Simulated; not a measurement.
# Mg on W(100): change of the work function, part 2 of 2

Wanted: Δφ(θ) for Mg/W(100), starting from the hollow site.

Plane-wave DFT, PBE, built-in PAW.

So far, work function, upper face (eV): step 2 (the clean slab) 4.14; step 3 (46 atoms, coverage 0.111 ML, cell 3x3) 4.05; step 4 (21 atoms, coverage 0.25 ML, cell 2x2) 3.81.

### Step 5. The covered slab, k-mesh 6×6×1, coverage 0.5 ML

System of this step: MgW10 (Mg/W(100)). The cell holds 22 atoms: 20 W and 2 Mg. Cell: a = 6.320 Å, b = 6.320 Å, c = 26.413 Å, α = 90.0°, β = 90.0°, γ = 90.0°. Vacuum lies along c.

The input, input.yaml:

```yaml
crystal:
  lattice:
    - [6.32, 0.0, 0.0]
    - [0.0, 6.32, 0.0]
    - [0.0, 0.0, 26.4130171908]
  atoms:
    - { symbol: W, position: [0.0, 0.0, 0.3407410799] }
    - { symbol: W, position: [0.25, 0.25, 0.4005600694] }
    - { symbol: W, position: [0.0, 0.0, 0.4603475808] }
    - { symbol: W, position: [0.25, 0.25, 0.5226129915] }
    - { symbol: W, position: [0.0, 0.0, 0.5767688792] }
    - { symbol: W, position: [0.0, 0.5, 0.3407410799] }
    - { symbol: W, position: [0.25, 0.75, 0.4005600694] }
    - { symbol: W, position: [0.0, 0.5, 0.4603475808] }
    - { symbol: W, position: [0.25, 0.75, 0.5226129915] }
    - { symbol: W, position: [0.0, 0.5, 0.5767688792] }
    - { symbol: W, position: [0.5, 0.0, 0.3407410799] }
    - { symbol: W, position: [0.75, 0.25, 0.4005600694] }
    - { symbol: W, position: [0.5, 0.0, 0.4603475808] }
    - { symbol: W, position: [0.75, 0.25, 0.5226129915] }
    - { symbol: W, position: [0.5, 0.0, 0.5767688792] }
    - { symbol: W, position: [0.5, 0.5, 0.3407410799] }
    - { symbol: W, position: [0.75, 0.75, 0.4005600694] }
    - { symbol: W, position: [0.5, 0.5, 0.4603475808] }
    - { symbol: W, position: [0.75, 0.75, 0.5226129915] }
    - { symbol: W, position: [0.5, 0.5, 0.5767688792] }
    - { symbol: Mg, position: [0.25, 0.25, 0.6592589201] }
    - { symbol: Mg, position: [0.75, 0.75, 0.6592589201] }
kpoints:
  mp_grid: { grid: [6, 6, 1] }
hamiltonian:
  xc: pbe
scf:
  occupations: { method: fermi_dirac, width: 0.1 }
  convergence: { dr2_threshold: 1.0e-08 }
efield:
  axis: 3
  dipole_correction: true
  ramp_position: 0.97
  ramp_width: 0.06
relax:
  f_tol: 0.02
  max_steps: 60
  constraints: [{ sites: [0, 1, 5, 6, 10, 11, 15, 16] }]
output:
  dos: { projected: true, e_range: [-8, 4] }
  write_potential: true
  write_density: true
  volumetric_format: npy
  elf: true
```

The run is started by

```bash
$ dft run input.yaml --threads 4 --pin off --max-ram 16384MiB --backend cpu --events-out ev --progress --plain --runs-dir out
```

Wall time 5.6 min (4 threads of Arm Neoverse V1, shared host); peak memory 4.5 GiB.

Relaxation path:

```tsv
step	energy less that of the first step (eV)	largest force component (eV/Å)
1	0.0000	0.9757
2	-0.2769	0.7332
3	-0.4161	0.2017
4	-0.4267	0.0613
5	-0.4279	0.0013
```

The run keeps the 16 symmetry operations that it works with, so distortions that break them were not tested.

The atoms that moved most (Å):

```tsv
atom	dx	dy	dz	length
Mg22	0.000	0.000	-0.298	0.298
Mg21	0.000	0.000	-0.298	0.298
W20	0.000	0.000	0.043	0.043
W5	0.000	0.000	0.043	0.043
W10	0.000	0.000	0.043	0.043
W15	0.000	0.000	0.043	0.043
W4	0.000	0.000	-0.023	0.023
W19	0.000	0.000	-0.023	0.023
```

The relaxed structure:

```
W Mg
1.0
     6.32000    0.00000    0.00000
     0.00000    6.32000    0.00000
     0.00000    0.00000   26.41302
W Mg
20 2
Direct
  0.00000 0.00000 0.34074
  0.25000 0.25000 0.40056
  0.00000 0.00000 0.46070
  0.25000 0.25000 0.52176
  0.00000 0.00000 0.57839
  0.00000 0.50000 0.34074
  0.25000 0.75000 0.40056
  0.00000 0.50000 0.46070
  0.25000 0.75000 0.52202
  0.00000 0.50000 0.57839
  0.50000 0.00000 0.34074
  0.75000 0.25000 0.40056
  0.50000 0.00000 0.46070
  0.75000 0.25000 0.52202
  0.50000 0.00000 0.57839
  0.50000 0.50000 0.34074
  0.75000 0.75000 0.40056
  0.50000 0.50000 0.46070
  0.75000 0.75000 0.52176
  0.50000 0.50000 0.57839
  0.25000 0.25000 0.64798
  0.75000 0.75000 0.64798
```

The density of states has structure finer than the step of the table below, so its rows give means over 0.25 eV, whole bins alone (the curve runs from -8 to 1.98 eV). Peaks (eV: height): -3.940: 48.5, -2.950: 53.9, -2.830: 37.6, -2.500: 42.2, -2.290: 37.2, -0.630: 39.1, 1.830: 32.8.

Table of density of states by energy, zero at the Fermi level; means over each step:

energy (eV), density of states (states/eV a cell) and a bar:
```
    -7.75        1.3 
    -7.50        1.4 
    -7.25        1.4 
    -7.00        2.6 #
    -6.75        3.5 ##
    -6.50        3.2 ##
    -6.25        4.0 ###
    -6.00        6.4 #####
    -5.75        5.7 ####
    -5.50       11.1 ##########
    -5.25       13.9 ############
    -5.00       16.2 ###############
    -4.75       14.8 #############
    -4.50       15.5 ##############
    -4.25       18.5 #################
    -4.00       29.9 ############################
    -3.75       15.0 #############
    -3.50       12.3 ###########
    -3.25       13.5 ############
    -3.00       31.8 ##############################
    -2.75       25.7 ########################
    -2.50       28.2 ##########################
    -2.25       31.6 ##############################
    -2.00       22.8 #####################
    -1.75       25.5 ########################
    -1.50       19.5 ##################
    -1.25       21.4 ####################
    -1.00       16.4 ###############
    -0.75       16.6 ###############
    -0.50       26.3 #########################
    -0.25       24.0 ######################
     0.00       22.9 #####################
     0.25       16.1 ###############
     0.50       19.6 ##################
     0.75       23.5 ######################
     1.00       17.1 ################
     1.25       21.7 ####################
     1.50       22.4 #####################
     1.75       25.6 ########################
```

The relaxation took 5 steps and lowered the energy by 0.43 eV; the largest force on the free atoms ends at 0.0013 eV/Å.

The covered face has 3.26 eV, -0.88 eV against the clean one; the bare back face has moved by -0.02 eV, a measure of how thin the slab is.

### Step 6. Adsorbate added, k-mesh 12×12×1, coverage 1 ML

System of this step: MgW5 (Mg/W(100)). The cell holds 6 atoms: 5 W and 1 Mg. Its edges and angles: a = 3.160 Å, b = 3.160 Å, c = 26.413 Å, α = 90.0°, β = 90.0°, γ = 90.0°. Vacuum lies along c.

input.yaml, the sections that differ from step 5:

```yaml
crystal:
  lattice:
    - [3.16, 0.0, 0.0]
    - [0.0, 3.16, 0.0]
    - [0.0, 0.0, 26.4130171908]
  atoms:
    - { symbol: W, position: [0.0, 0.0, 0.3407410799] }
    - { symbol: W, position: [0.5, 0.5, 0.4005600694] }
    - { symbol: W, position: [0.0, 0.0, 0.4603475808] }
    - { symbol: W, position: [0.5, 0.5, 0.5226129915] }
    - { symbol: W, position: [0.0, 0.0, 0.5767688792] }
    - { symbol: Mg, position: [0.5, 0.5, 0.6592589201] }
kpoints:
  mp_grid: { grid: [12, 12, 1] }
relax:
  f_tol: 0.02
  max_steps: 60
  constraints: [{ sites: [0, 1] }]
output:
  write_potential: true
  write_density: true
  volumetric_format: npy
# hamiltonian, scf, efield: as in step 5
```

Wall time 44 s (4 threads); peak memory 0.7 GiB; 2.9 min of CPU time.

The steps of the relaxation:

```tsv
step	energy less that of the first step (eV)	largest force component (eV/Å)
1	0.0000	1.6587
2	-0.1744	1.1007
3	-0.2300	0.3001
4	-0.2387	0.0527
5	-0.2390	0.0032
```

The run keeps the 8 symmetry operations that it works with, so distortions that break them were not tested.

The atoms that moved most (Å):

```tsv
atom	dx	dy	dz	length
Mg6	0.000	0.000	-0.304	0.304
W5	0.000	0.000	0.063	0.063
W4	0.000	0.000	-0.023	0.023
W3	0.000	0.000	0.010	0.010
```

The relaxed structure:

```xyz
6
Lattice="3.1600 0.0000 0.0000 0.0000 3.1600 0.0000 0.0000 0.0000 26.4130" Properties=species:S:1:pos:R:3
W     0.0000    0.0000    9.0000
W     1.5800    1.5800   10.5800
W     0.0000    0.0000   12.1690
W     1.5800    1.5800   13.7812
W     0.0000    0.0000   15.2968
Mg    1.5800    1.5800   17.1091
```

The relaxation took 5 steps and lowered the energy by 0.24 eV; the largest force on the free atoms ends at 0.0032 eV/Å.

The covered face has 3.01 eV, -1.13 eV against the clean one; the bare back face has moved by -0.01 eV, a measure of how thin the slab is.

### Step 7. Work function against coverage

This step: plane-wave DFT, PBE, built-in PAW; work function against coverage.

The runs are now put side by side.

Numbers from this step:

| Quantity | Value |
| --- | --- |
| work function of the clean face | 4.140 eV |
| largest change of the work function | -1.131 eV |

Work function of the covered face against coverage:

```tsv
coverage (adsorbates/nm²)	work function of the covered face (eV)
0.00	4.14
1.11	4.05
2.50	3.81
5.01	3.26
10.01	3.01
```

The dipole per adsorbate comes from the change of the cell's dipole. Coverage, by row:

```tsv
coverage (1/nm²)	coverage (ML)	work function (eV)	change (eV)	dipole per adsorbate, positive end outwards (debye)	mean height of the added atoms over the highest substrate atom (Å)
1.113	0.1111	4.05	-0.09062	0.182	1.639
2.504	0.25	3.807	-0.3332	0.335	1.667
5.007	0.5	3.264	-0.8766	0.454	1.838
10.01	1	3.009	-1.131	0.296	1.812
```

### Step 8. Summary of results

* work function of the clean face: 4.14 eV
* work function at 0.11 ML: 4.05 eV
* work function at 0.25 ML: 3.81 eV
* work function at 0.5 ML: 3.26 eV
* work function at 1 ML: 3.01 eV
* dipole per adsorbate at 0.11 ML, positive end outwards: 0.18 D

At the lowest coverage Mg changes the work function of W(100) by under 0.15 eV, within the error of so thin a slab; the largest change, -1.13 eV, comes at higher coverage. The slab has 5 layers, at the tabulated experimental lattice constant, one starting site was run, and quantum-size effects of a slab this thin can reach one or two tenths of an eV.

[Logs are printed without paths, hosts, clocks, repeated set-up lines and the standing remarks that a program may print on its own settings, such as how far it seeks lower states.]

[Hosts, paths, dates, database ids (printed as entryN), source tags and the programs' standing remarks are cut or masked in the printed files.]

[Maps of the electrostatic potential energy from the program leave out the sawtooth potential of an applied field or a dipole correction, so their vacuum need not be flat; planar profiles and work functions include it.]

[The density of states shown here was stored with 400 of the rows of the run's finer table, so its peaks can read low, often by over a quarter, or be missed, and its means over a window can be off by a tenth or more.]
